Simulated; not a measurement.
# Rb4Cd3PbF12 (Pb on 25 % of the Cd sites, one arrangement): spectral function in the small cell's zone, part 3 of 3

Aim: the bands of Rb4Cd3PbF12 (Pb on 25 % of the Cd sites, one arrangement) unfolded onto the small cell's zone, to see what the second element does to them. Spin–orbit coupling is left out of the bands unless a step names it.

DFT, PBEsol, plane-wave PAW, default files, scalar-relativistic.

So far, gap on the k-mesh (eV): step 3 (effective bands) 3.26.

The structure was built from a prototype and need not be the compound's stable phase.

## 4. Other settings: basis.xc_grid = 3

This step: DFT, PBEsol, plane-wave PAW, default files, scalar-relativistic; changed: basis.xc_grid = 3.

Some settings are changed to see whether the read-outs move.

input.yaml reads:

```yaml
crystal:
  lattice:
    - [4.4795726388, -4.4795726388, -4.4795726388]
    - [-4.4795726388, 4.4795726388, -4.4795726388]
    - [4.4795726388, 4.4795726388, 4.4795726388]
  atoms:
    - { symbol: Pb, position: [0.5, 0.5, 0.5] }
    - { symbol: Cd, position: [0.0, 0.0, 0.5] }
    - { symbol: Cd, position: [0.0, 0.5, 0.0] }
    - { symbol: Cd, position: [0.5, 0.0, 0.0] }
    - { symbol: Rb, position: [0.5, 0.5, 0.0] }
    - { symbol: Rb, position: [0.0, 0.0, 0.0] }
    - { symbol: Rb, position: [0.0, 0.5, 0.5] }
    - { symbol: Rb, position: [0.5, 0.0, 0.5] }
    - { symbol: F, position: [0.7605386317, 0.7605386317, 0.5] }
    - { symbol: F, position: [0.2394613683, 0.2394613683, 0.5] }
    - { symbol: F, position: [0.25, 0.75, 0.0] }
    - { symbol: F, position: [0.75, 0.25, 0.0] }
    - { symbol: F, position: [0.5, 0.2394613683, 0.2394613683] }
    - { symbol: F, position: [0.0, 0.75, 0.25] }
    - { symbol: F, position: [0.0, 0.25, 0.75] }
    - { symbol: F, position: [0.5, 0.7605386317, 0.7605386317] }
    - { symbol: F, position: [0.2394613683, 0.5, 0.2394613683] }
    - { symbol: F, position: [0.75, 0.0, 0.25] }
    - { symbol: F, position: [0.7605386317, 0.5, 0.7605386317] }
    - { symbol: F, position: [0.25, 0.0, 0.75] }
kpoints:
  mp_grid: { grid: [4, 4, 4] }
scf:
  occupations: { method: fermi_dirac, width: 0.02 }
  n_extra_bands: 19
hamiltonian:
  xc: pbesol
  pseudopotentials: { kind: paw }
output:
  forces: true
  stress: true
  eigenstates:
    kpoints:
      - [0.0, 0.0, 0.0]
      - [-0.25, 0.25, 0.25]
      - [-0.5, 0.5, 0.5]
      - [-0.25, 0.25, -0.25]
      - [0.0, 0.0, -0.25]
      - [0.0, 0.0, 0.5]
      # [... 6 more points ...]
      - [-0.5, 0.25, -0.25]
      - [-0.25, -0.25, 0.25]
    e_range: [-7.0, 6.0]
    unfold: { supercell_matrix: [[1, -1, -1], [-1, 1, -1], [1, 1, 1]] }
basis:
  xc_grid: 3
```

The run is started by

```bash
$ dft run input.yaml --threads 4 --pin off --max-ram 14336MiB --backend cpu --events-out ev --progress --plain --runs-dir out
```

Numbers of over 12 decimals in the logs are rounded to 6 here.

Log:

```text
[...]
Crystal: 20 atoms, lattice volume = 359.559 Å³
Basis set: ecut = 420 eV, 7011 PW (Γ), exchange–correlation on 162×162×162 points (27 copies of the dense FFT grid, shifted against one another)
Bands: 116, of which v1, the nominal top of the filled ones, is band 97 counted from 1 (96 counted from 0)
Symmetry: 48 space group operations
[...]
k-points: 8 of 64
[...]
SCF iter   1: F=—  HF=-58795.386181 eV  |F-HF|=—  |Δ(HF+E_count)|=         —  Δρ=1.26e-2  dr2=3.82e-1  ethr=1.77e-3  ⟨swp⟩=6.8  Hψ=3676  notcnv=0  defer=29
[...]
SCF iter   8: F=-58795.283831 eV  HF=-58795.283831 eV  |F-HF|=1.15e-8  |Δ(HF+E_count)|=   2.43e-7  Δρ=2.03e-6  dr2=2.09e-8  ethr=5.15e-11  ⟨swp⟩=12.9  Hψ=4994  notcnv=0
SCF 1 converged in 8 iterations: F = -58795.283831 eV  dr2 = 2.09e-8
[...]
SCF converged after 8 iterations
Free energy (F): -58795.283831 eV
[...]
Internal energy: -58795.283831 eV  (E = F + TS)
E sigma→0 (E₀):  -58795.283831 eV
Fermi energy:    6.922806 eV
[...]
--- Forces (eV/Å), atoms counted from 1 ---
  atom   1  Pb     0.00000000    -0.00000000     0.00000000
  atom   2  Cd     0.00000000    -0.00000000     0.00000000
  atom   3  Cd     0.00000000     0.00000000     0.00000000
  atom   4  Cd     0.00000000    -0.00000000    -0.00000000
  atom   5  Rb     0.00000000     0.00000000    -0.00000000
  atom   6  Rb     0.00000000    -0.00000000     0.00000000
  atom   7  Rb     0.00000000     0.00000000     0.00000000
  atom   8  Rb     0.00000000     0.00000000    -0.00000000
  atom   9  F      0.00000000     0.00000000     0.00123293
  atom  10  F     -0.00000000     0.00000000    -0.00123293
  atom  11  F      0.00000000     0.00000000     0.00000000
  atom  12  F     -0.00000000    -0.00000000     0.00000000
  atom  13  F     -0.00000000     0.00123293     0.00000000
  atom  14  F      0.00000000     0.00000000    -0.00000000
  atom  15  F     -0.00000000     0.00000000     0.00000000
  atom  16  F      0.00000000    -0.00123293    -0.00000000
  atom  17  F      0.00123293     0.00000000    -0.00000000
  atom  18  F     -0.00000000    -0.00000000    -0.00000000
  atom  19  F     -0.00123293    -0.00000000    -0.00000000
  atom  20  F      0.00000000     0.00000000     0.00000000
  max |Σ_I F_I| component: 2.93e-18 eV/Å
--- Stress (GPa, compression-positive) ---
        1.017805       0.000000       0.000000
        0.000000       1.017805      -0.000000
        0.000000      -0.000000       1.017805
  P = ⅓ Tr σ = 1.0178 GPa (10.178 kbar)
--- Band table (eV; the first three rows and the last of 8) ---
  k-point 0: bands = [... 93 lower, 3.7206, 3.7206, 4.1465, 4.2705, 8.6031, 10.8251, 10.8251, 10.8514, ... 15 higher]
  k-point 1: bands = [... 93 lower, 3.4936, 3.5279, 3.9461, 4.4990, 8.5775, 10.2152, 10.2399, 10.5969, ... 15 higher]
  k-point 2: bands = [... 93 lower, 3.0583, 3.1136, 3.6379, 4.6895, 8.6411, 9.7647, 9.9443, 10.3839, ... 15 higher]
  k-point 7: bands = [... 93 lower, 2.9300, 3.9138, 3.9138, 5.3187, 9.7363, 9.7363, 9.9752, 9.9752, ... 15 higher]
```

It took 17 s on 4 threads of Arm Neoverse V2, shared host; peak memory 1.4 GiB; 67 s of CPU time.

A(k,E), total over k along the path and E. Zero: valence-band maximum.

Values in eV⁻¹, 12 rows by 16 columns, each cell a mean:
```
2.1 0.9 0.5 0.4 0.8 1.5 2.3 2.2 0.5 0.7 0.7 0.8 0.2 0.5 0.9 0.4
0.3 0.5 0.3 1.1 0.6 0.2 0.3 0.3 0.7 1.1 1.0 0.5 0.5 0.8 0.7 1.1
0.1 0.5 1.0 0.3 0.6 0.2 0.1 0.1 0.2 0.9 1.1 1.0 0.8 1.1 1.2 0.4
0.4 0.3 0.2 0.1 0.2 0.4 0.4 0.4 0.5 0.1 0.1 0.1 0.2 0.1 0.1 0.1
0.1 0.1 0.0 0.0 0.1 0.1 0.1 0.1 0.0 0.0 0.0 0.0 0.0 0.0 0.0 0.0
0.0 0.0 0.0 0.0 0.0 0.0 0.0 0.0 0.0 0.0 0.0 0.0 0.0 0.0 0.0 0.0
0.0 0.1 0.1 0.0 0.0 0.0 0.0 0.0 0.0 0.0 0.0 0.0 0.0 0.1 0.0 0.0
0.2 0.3 0.2 0.1 0.2 0.3 0.3 0.4 0.2 0.2 0.2 0.2 0.3 0.2 0.2 0.1
0.5 0.2 0.3 0.9 0.8 0.2 0.4 0.3 0.6 1.6 1.6 0.8 0.2 0.8 1.3 1.0
3.8 3.6 3.5 3.3 3.4 3.8 3.8 3.8 4.1 3.8 3.8 4.1 3.7 3.5 4.0 3.4
2.4 2.9 2.8 2.6 2.6 2.6 2.4 2.5 2.8 1.8 1.8 2.3 3.0 2.5 1.9 2.5
2.2 1.8 1.5 1.2 1.4 1.7 2.3 2.0 0.2 0.2 0.2 0.3 1.1 1.2 0.3 1.0
```
Columns: k along the path (Å⁻¹) from 0 to 5.30 (not evenly spaced); rows upwards: E (eV) from -5.10 to 7.30.

Peaks of A(k,E) at the labelled points: for each region the eleven nearest the zero at most, each over 6 % of that point's highest, and the highest may be left out; weight and spread sum the levels within three half widths or 0.3 eV, so near peaks share levels. Peaks of the spectral function, the first 40 of 41 rows:

```tsv
point	weight on	E (eV)	A (1/eV)	weight near the peak	rms spread of levels (eV)
Γ	total	-4.86	7.413	2.182	0.094
Γ	total	-4.6	2.227	2.182	0.094
Γ	total	-4.1	4.533	1.078	0
Γ	total	-3.3	5.663	1.852	0.064
Γ	total	-2.72	14.96	4.183	0.037
Γ	total	-1.06	2.246	0.553	0
Γ	total	3.28	2.074	0.518	0
Γ	total	5.52	0.999	0.241	0.006
Γ	total	6.68	8.046	2.719	0.124
Γ	total	6.94	3.483	2.719	0.124
X	total	-4.2	5.193	1.264	0.009
X	total	-3.6	4.894	1.631	0.079
X	total	-3.46	4.157	3.007	0.179
X	total	-3.2	6.377	3.016	0.195
X	total	-2.9	8.234	3.086	0.128
X	total	-2.78	6.387	3.339	0.12
X	total	-2.62	4.144	3.656	0.163
X	total	-2.4	2.07	0.96	0.096
X	total	0	1.255	0.31	0
X	total	4.42	2.886	1.251	0.119
X	total	4.64	2.589	1.251	0.119
M	total	-4.6	2.458	0.939	0.126
M	total	-4.1	2.777	0.641	0
M	total	-3.38	5.609	2.383	0.09
M	total	-3.32	5.528	2.383	0.09
M	total	-3.22	5.17	3.368	0.174
M	total	-2.96	5.347	3.37	0.182
M	total	-2.74	7.118	2.607	0.111
M	total	-2.44	4.53	1.263	0.113
M	total	-1.6	2.701	0.637	0
M	total	-1.18	1.638	0.482	0.057
M	total	3.28	0.655	0.161	0
R	total	-4.18	0.924	0.207	0.004
R	total	-3.18	7.902	2.845	0.143
R	total	-2.9	4.671	2.743	0.134
R	total	-2.6	5.743	4.014	0.199
R	total	-2.4	8.912	3.121	0.097
R	total	-1.4	7.11	1.784	0
R	total	4.66	4.919	1.246	0.018
R	total	5.98	5.638	1.419	0
```

Edge weights, by row:

```tsv
state (among the solved points)	E (eV)	k1	k2	k3	weight
valence top	0	0.5	0	0	0.31
valence top	0	0	0	0.5	0.31
valence top	0	0	0.5	0	0.31
valence top	0	0.5	0.5	0.5	0.07
conduction bottom	3.259	0.125	0.125	0	0.553
conduction bottom	3.259	0.625	0.625	0	0.223
conduction bottom	3.259	0.625	0.125	0.5	0.112
conduction bottom	3.259	0.125	0.625	0.5	0.112
```

Levels are drawn here with a half width of 0.08 eV, so heights of A(k,E) don't compare between steps with other widths.

The two runs compared:

```tsv
quantity	this run	base run	difference
gap on the k-mesh (eV)	3.2588	3.2588	5.7e-8
```

The gap on the k-mesh moves by 0.00 eV at most against the base run, so this change doesn't matter for them.

## 5. What came out

| Item | Value |
| --- | --- |
| least gap of the main run, on its meshes and path | 3.26 eV |
| valence top among the solved points | 0.00 eV, weight 0.31 at (0.50, 0.00, 0.00) of the small cell's zone |
| conduction bottom among the solved points | 3.26 eV, weight 0.56 at (0.10, 0.10, 0.10) of the small cell's zone |
| weight of the stored levels near the edges (6 eV each way at most) held by levels of under half a state | 40 %, in 21.2 levels a point |
| strongest listed peak within 13 eV of the zero, at 1486.7 eV | 6.3 eV binding, mostly Cd 4d |
| strongest listed peak within 13 eV of the zero, at 21.2 eV | 2.7 eV binding, mostly F 2p |
| Cd 4d centre of the filled part | -6.01 eV (10.0 states an atom) |

In Rb4Cd3PbF12 (Pb on 25 % of the Cd sites, one arrangement), 28 % of the unfolded weight of the stored levels near the edges (6 eV each way at most) lies in levels of weight 0.8 or more, which follow one band of the small cell, and 40 % in levels under 0.5 (counting the strongest levels, 40 or so a point); close or degenerate levels can share a band's weight without a visible splitting, and the cell has a gap of 3.26 eV. At 1486.7 eV the valence spectrum has its highest listed peaks within 13 eV at 6.3 eV (Cd 4d) and 9.3 eV (Rb 4p). The shell named is the one with most of the intensity, cross sections included, not always the one with most states there. In the main run, from 1486.7 eV towards hard X-rays the Rb 4s share grows by 19 points, as its cross section falls more slowly with photon energy than those of the shells it gains on. Semilocal functionals put filled localised shells such as Cd 4d too near the top of the filled states. The spectra rest on a 4×4×4 mesh, so closely spaced maxima can be ripples of the mesh. Spin–orbit coupling is left out, which matters for the heavy atoms here. Semilocal Kohn–Sham gaps are too small. Point labels of the unfolded spectra are those of the small cell's ideal zone; band tables of other cells use their own zones, and a strained cell shifts the points a little. One cell of 20 atoms and one direction of each star were sampled; over many such cells the split levels would merge into broadened bands.

[Logs are printed without paths, hosts, clocks, repeated set-up lines and the standing remarks that a program may print on its own settings, such as how far it seeks lower states.]

[Hosts, paths, dates, database ids (printed as entryN), source tags and the programs' standing remarks are cut or masked in the printed files.]

[Maps of the electrostatic potential energy from the program leave out the sawtooth potential of an applied field or a dipole correction, so their vacuum need not be flat; work functions include it.]
